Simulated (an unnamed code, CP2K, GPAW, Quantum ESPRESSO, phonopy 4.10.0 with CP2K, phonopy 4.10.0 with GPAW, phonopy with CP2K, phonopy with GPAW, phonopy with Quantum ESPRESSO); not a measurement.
# BH3 (Pm-3m): bases and programs for finite displacements, part 2 of 2

Aim: the phonons of BH3 (Pm-3m) from the forces of several programs and bases.

Quantum ESPRESSO 7.5; DFT LDA, scalar-relativistic, plane waves, PseudoDojo norm-conserving pseudopotentials (first level; the others are named where they enter).

So far, highest frequency (cm⁻¹): step 5 (from forces to phonons, Quantum ESPRESSO LDA (own cell)) 2126; step 7 (from forces to phonons, CP2K LDA DZVP-MOLOPT-SR-GTH) 1955.

The structure was built from a prototype and need not be the compound's stable phase.

## 8. The two compared: Quantum ESPRESSO LDA PseudoDojo 68 (own cell) and CP2K LDA DZVP-MOLOPT-SR-GTH 800

Modes are matched by rank at each shared wavevector, so modes of unlike symmetry can be paired where their order differs.

Worked out from the results:

```
root-mean-square difference             : 151.9 cm⁻¹
largest difference                      : 480.2 cm⁻¹
root-mean-square difference on the path : 114.9 cm⁻¹
largest difference on the path          : 480.2 cm⁻¹
```

The 12 of 45 modes that differ most. Frequencies side by side:

```tsv
q (reciprocal lattice)	mode	Quantum ESPRESSO LDA PseudoDojo 68 (own cell) (cm⁻¹)	CP2K LDA DZVP-MOLOPT-SR-GTH 800 (cm⁻¹)
0 0 0	4	408	681
0 0 0	5	408	681
0 0 0	6	408	681
-0.5 0 0	10	1570	1090
-0.5 -0.5 0	2	396	580.1
-0.5 -0.5 0	11	1529	1696
-0.5 -0.5 -0.5	1	416.9	573.3
-0.5 -0.5 -0.5	7	1034	852
-0.5 -0.5 -0.5	8	1034	852
-0.5 -0.5 -0.5	10	1249	982
-0.5 -0.5 -0.5	11	1249	982
-0.5 -0.5 -0.5	12	2126	1954
```

Lines: Quantum ESPRESSO LDA PseudoDojo 68 (own cell). The phonon branches at the labelled points (cm⁻¹):

```tsv
point	branch 1	branch 2	branch 3	branch 4	branch 9	branch 10	branch 11	branch 12
Γ	0	0	0	408	626	1614	1614	1614
halfway	170	170	442	488	717	1595	1595	1621
X	210	210	519	519	848	1570	1570	1630
halfway	233	478	515	637	1022	1200	1553	1873
M	249	396	647	647	899	1101	1529	1966
halfway	210	398	488	554	909	1359	1577	1799
Γ	0	0	0	408	626	1614	1614	1614
halfway	452	452	528	553	912	1378	1378	1920
R	417	417	417	784	1034	1248	1248	2126
halfway	499	513	548	552	1014	1211	1394	1988
X	210	210	519	519	848	1570	1570	1630
R	417	417	417	784	1034	1248	1248	2126
halfway	407	547	547	580	1068	1088	1379	2059
M	249	396	647	647	899	1101	1529	1966
```

The same for CP2K LDA DZVP-MOLOPT-SR-GTH 800:

```tsv
point	branch 1	branch 2	branch 3	branch 4	branch 9	branch 10	branch 11	branch 12
Γ	0	0	0	681	720	1749	1749	1749
X	253	253	584	663	882	1090	1723	1723
M	329	580	672	672	920	976	1696	1834
Γ	0	0	0	681	720	1749	1749	1749
R	573	573	573	759	982	982	982	1954
X	253	253	584	663	882	1090	1723	1723
R	573	573	573	759	982	982	982	1954
M	329	580	672	672	920	976	1696	1834
```

Differences on the mesh leave out the acoustic modes at Γ and count each listed wavevector once.

The largest difference on the solved modes is 480.2 cm⁻¹, 23 % of the first level's highest frequency, between 1570 and 1090 cm⁻¹ as paired by rank.

## 9. Displaced cells, GPAW LDA

A uniform real-space grid takes the place of plane waves; its spacing sets the accuracy.

This step: DFT LDA, scalar-relativistic, real-space grid, GPAW PAW setups (GPAW 26.7.0).

forces.py reads:

```python
import os
import numpy as np
from ase.io import read, write
from gpaw import GPAW, FermiDirac
from glob import glob
from ase.parallel import parprint, world

def calculator(label):
    return GPAW(mode='fd', h=0.14, xc='LDA', kpts={'size': (7, 7, 7), 'gamma': True}, occupations=FermiDirac(0.1),
                convergence={'forces': 1e-4, 'density': 1e-6}, maxiter=200, txt=label + '.txt')

forces = []
for name in sorted(glob('POSCAR-*')):
    atoms = read(name, format='vasp')
    atoms.calc = calculator(name.replace('POSCAR', 'disp'))
    forces.append(atoms.get_forces())
    parprint(name, 'energy', round(atoms.get_potential_energy(), 6), 'eV  largest force', round(float(abs(forces[-1]).max()), 5), 'eV/A', flush=True)
if world.rank == 0:
    np.save('forces.npy', np.array(forces))
```

POSCAR reads:

```
B  H 
 1.0000000000000000
     2.7825746999999987    0.0000000000000000    0.0000000000000000
     0.0000000000000000    2.7825746999999987    0.0000000000000000
     0.0000000000000000    0.0000000000000000    2.7825746999999987
 B   H  
   1   3
Direct
  0.0000000000000000  0.0000000000000000  0.0000000000000000
  0.5000000000000000  0.0000000000000000  0.0000000000000000
  0.0000000000000000  0.5000000000000000  0.0000000000000000
  0.0000000000000000  0.0000000000000000  0.5000000000000000
```

displace.py reads:

```python
import phonopy
from phonopy.interface.calculator import read_crystal_structure, write_supercells_with_displacements

cell, info = read_crystal_structure('POSCAR', interface_mode='vasp')
ph = phonopy.Phonopy(cell, supercell_matrix=[2, 2, 2], primitive_matrix='P')
ph.generate_displacements(distance=0.02)
write_supercells_with_displacements('vasp', ph.supercell, ph.supercells_with_displacements)
ph.save('phonopy_disp.yaml')
print(len(ph.supercells_with_displacements), 'displaced supercells of', len(ph.supercell), 'atoms')
```

Run with:

```bash
python displace.py
mpirun -n 4 gpaw python forces.py
```

Log:

```text
POSCAR-001 energy -130.516165 eV  largest force 0.24319 eV/A
POSCAR-002 energy -130.517463 eV  largest force 0.12872 eV/A
```

Worked out from the results:

```
net force left over, by displaced cell : 0.00638, 0.00315 eV/Å
```

The largest force components lie between 0.13 and 0.24 eV/Å.

## 10. Force constants by phonopy, GPAW LDA

phonons.py reads:

```python
import numpy as np
import phonopy

ph = phonopy.load('phonopy_disp.yaml', produce_fc=False, is_nac=False)
f = np.load('forces.npy')
ph.forces = f - f.mean(axis=1, keepdims=True)
ph.produce_force_constants()
ph.symmetrize_force_constants()
ph.run_mesh([2, 2, 2], is_gamma_center=True)
for q, w, x in zip(ph.mesh.qpoints, ph.mesh.weights, ph.mesh.frequencies):
    print('q', np.round(q, 4), 'weight', w, 'THz', np.round(x, 3))
ph.run_mesh([15, 15, 15], is_gamma_center=True)
ph.run_thermal_properties(temperatures=[100, 300], cutoff_frequency=0.05)
for t, F, S, C in zip(*ph.thermal_properties.thermal_properties):
    print(f'T {t:.0f} K  F {F:.3f} kJ/mol  S {S:.3f} J/K/mol  Cv {C:.3f} J/K/mol')
```

Run with:

```bash
python phonons.py
```

Log:

```text
q [0. 0. 0.] weight 1 THz [-0.    -0.     0.    14.469 14.469 14.469 19.663 19.663 19.663 49.31
 49.31  49.31 ]
q [-0.5  0.   0. ] weight 3 THz [ 7.25   7.25  17.583 17.583 19.106 21.972 26.194 26.342 26.342 48.079
 48.079 48.554]
q [-0.5 -0.5  0. ] weight 3 THz [ 8.364 14.512 20.077 20.077 24.947 24.947 26.542 26.542 33.503 33.551
 46.815 59.276]
q [-0.5 -0.5 -0.5] weight 1 THz [14.922 14.922 14.922 23.673 23.673 23.673 31.714 31.714 31.714 37.641
 37.641 64.07 ]
T 100 K  F 64.874 kJ/mol  S 1.021 J/K/mol  Cv 3.251 J/K/mol
T 300 K  F 63.256 kJ/mol  S 18.123 J/K/mol  Cv 35.757 J/K/mol
```

Worked out from the results:

- highest optical zone-centre mode (no LO-TO term): 1645 cm⁻¹
- lowest optical zone-centre mode: 482.6 cm⁻¹
- lowest mode on the q mesh (acoustic ones at the zone centre apart): 241.8 cm⁻¹

No LO-TO term; unit eigenvectors of the mass-weighted matrix. Modes at Γ, with each element's share of the kinetic energy:

```tsv
mode	frequency (cm⁻¹)	symmetry	B %	H %
1	0.0	T1u	78	22
2	0.0	T1u	78	22
3	0.0	T1u	78	22
4	482.6	T1u	21	79
5	482.6	T1u	21	79
6	482.6	T1u	21	79
7	655.9	T2u	0	100
8	655.9	T2u	0	100
9	655.9	T2u	0	100
10	1644.8	T1u	1	99
11	1644.8	T1u	1	99
12	1644.8	T1u	1	99
```

Frequencies (cm⁻¹) at each irreducible wavevector; negative means imaginary. Frequencies by wavevector:

```tsv
q (fractions)	star	mode 1	mode 2	mode 3	mode 4	mode 10	mode 11	mode 12
0 0 0	1	0	0	0	482.6	1645	1645	1645
-0.5 0 0	3	241.8	241.8	586.5	586.5	1604	1604	1620
-0.5 -0.5 0	3	279	484.1	669.7	669.7	1119	1562	1977
-0.5 -0.5 -0.5	1	497.7	497.7	497.7	789.6	1256	1256	2137
```

The highest mode goes from 2126 cm⁻¹ in the first level to 2137 cm⁻¹ in the same cell.

## 11. Side by side: Quantum ESPRESSO LDA PseudoDojo 68 (own cell) and GPAW LDA h 0.14

Modes are paired by rank here, not by symmetry.

Numbers from this step:

- root-mean-square difference: 53.73 cm⁻¹
- largest difference: 218.3 cm⁻¹
- root-mean-square difference on the path: 46.3 cm⁻¹
- largest difference on the path: 218.3 cm⁻¹

The 12 of 45 modes that differ most. Frequencies side by side:

```tsv
q (reciprocal lattice)	mode	Quantum ESPRESSO LDA PseudoDojo 68 (own cell) (cm⁻¹)	GPAW LDA h 0.14 (cm⁻¹)
0 0 0	4	408	482.6
0 0 0	5	408	482.6
0 0 0	6	408	482.6
-0.5 0 0	3	519.2	586.5
-0.5 0 0	4	519.2	586.5
-0.5 0 0	6	656.5	732.9
-0.5 -0.5 0	2	396	484.1
-0.5 -0.5 0	7	844.4	885.4
-0.5 -0.5 0	9	899.2	1118
-0.5 -0.5 -0.5	1	416.9	497.7
-0.5 -0.5 -0.5	2	416.9	497.7
-0.5 -0.5 -0.5	3	416.9	497.7
```

Lines: Quantum ESPRESSO LDA PseudoDojo 68 (own cell). Phonon branches along the path, in cm⁻¹:

```tsv
point	branch 1	branch 2	branch 3	branch 4	branch 9	branch 10	branch 11	branch 12
Γ	0	0	0	408	626	1614	1614	1614
halfway	170	170	442	488	717	1595	1595	1621
X	210	210	519	519	848	1570	1570	1630
halfway	233	478	515	637	1022	1200	1553	1873
M	249	396	647	647	899	1101	1529	1966
halfway	210	398	488	554	909	1359	1577	1799
Γ	0	0	0	408	626	1614	1614	1614
halfway	452	452	528	553	912	1378	1378	1920
R	417	417	417	784	1034	1248	1248	2126
halfway	499	513	548	552	1014	1211	1394	1988
X	210	210	519	519	848	1570	1570	1630
R	417	417	417	784	1034	1248	1248	2126
halfway	407	547	547	580	1068	1088	1379	2059
M	249	396	647	647	899	1101	1529	1966
```

The same for GPAW LDA h 0.14:

```tsv
point	branch 1	branch 2	branch 3	branch 4	branch 9	branch 10	branch 11	branch 12
Γ	0	0	0	483	656	1645	1645	1645
X	242	242	586	586	879	1604	1604	1620
M	279	484	670	670	1118	1119	1562	1977
Γ	0	0	0	483	656	1645	1645	1645
R	498	498	498	790	1058	1256	1256	2137
X	242	242	586	586	879	1604	1604	1620
R	498	498	498	790	1058	1256	1256	2137
M	279	484	670	670	1118	1119	1562	1977
```

Differences on the mesh leave out the acoustic modes at Γ and count each listed wavevector once.

The largest difference on the solved modes is 218.3 cm⁻¹, 10 % of the first level's highest frequency, between 899 and 1118 cm⁻¹ as paired by rank.

## 12. All levels side by side

Results are set side by side.

No LO-TO term in any row. Ladder, by row:

```tsv
level	volume (Å³/atom)	highest (cm⁻¹)	mean of the real modes (cm⁻¹)	deepest imaginary point, path included (cm⁻¹; 0: none)	zero-point energy (eV/cell)	supercell
Quantum ESPRESSO LDA PseudoDojo 68 (own cell)	5.386	2126	866.4	0	0.6445	2x2x2
CP2K LDA DZVP-MOLOPT-SR-GTH 800	5.386	1955	883.2	0	0.657	2x2x2
GPAW LDA h 0.14	5.386	2137	904.2	0	0.6726	2x2x2
```

The highest mode spans 1955.0 to 2137.2 cm⁻¹ over the rows.

## 13. Results

| Quantity | Value |
| --- | --- |
| space group after relaxation | Pm-3m |
| highest optical zone-centre mode (no LO-TO term) (first level) | 1614 cm⁻¹ |
| lowest mode on the q mesh (acoustic ones at the zone centre apart) (first level) | 210.4 cm⁻¹ |
| highest frequency, Quantum ESPRESSO LDA PseudoDojo 68 (own cell) | 2126 cm⁻¹ |
| highest frequency, CP2K LDA DZVP-MOLOPT-SR-GTH 800 | 1955 cm⁻¹ |
| highest frequency, GPAW LDA h 0.14 | 2137 cm⁻¹ |

In words: In the first level's cell, GPAW LDA h 0.14 misses Quantum ESPRESSO LDA PseudoDojo 68 by 2.5 %, and CP2K LDA DZVP-MOLOPT-SR-GTH 800, the farthest, misses it by 7.1 % of its highest frequency (root mean square). With Quantum ESPRESSO LDA, BH3 is stable on the wavevectors solved, and its spectrum reaches 2126 cm⁻¹. CP2K LDA DZVP-MOLOPT-SR-GTH 800 and GPAW LDA h 0.14 stand 6.6 % apart by the same measure. The levels ran on unlike k meshes (2×2×2, 5×5×5 and 7×7×7), which enters the differences in a metal. Where modes are paired by rank, a crossing of modes can hide larger changes than these shares show. These are harmonic frequencies at zero temperature: anharmonic shifts and linewidths and thermal expansion are left out. In a metal the frequencies hang on the k mesh and the smearing, most of all near Kohn anomalies. The unnamed code's run uses PAW files made for PBE under another functional. The q mesh stands for a supercell only 5.6 Å across, so branches between the solved wavevectors are rough. The structure is a hypothetical one, built on a prototype. The electrons are smeared by 0.0999611 and 0.1 eV in the forces, which acts like an electron temperature; in a metal or semimetal, modes can move by several per cent with it and with the k mesh.

[Host names and launcher messages were left out of these logs when they were recorded.]

[Logs are printed without paths, hosts, clocks, repeated set-up lines and the standing remarks that a program may print on its own settings, such as how far it seeks lower states.]

[Hosts, paths, dates, database ids (printed as entryN), source tags and the programs' standing remarks are cut or masked in the printed files.]
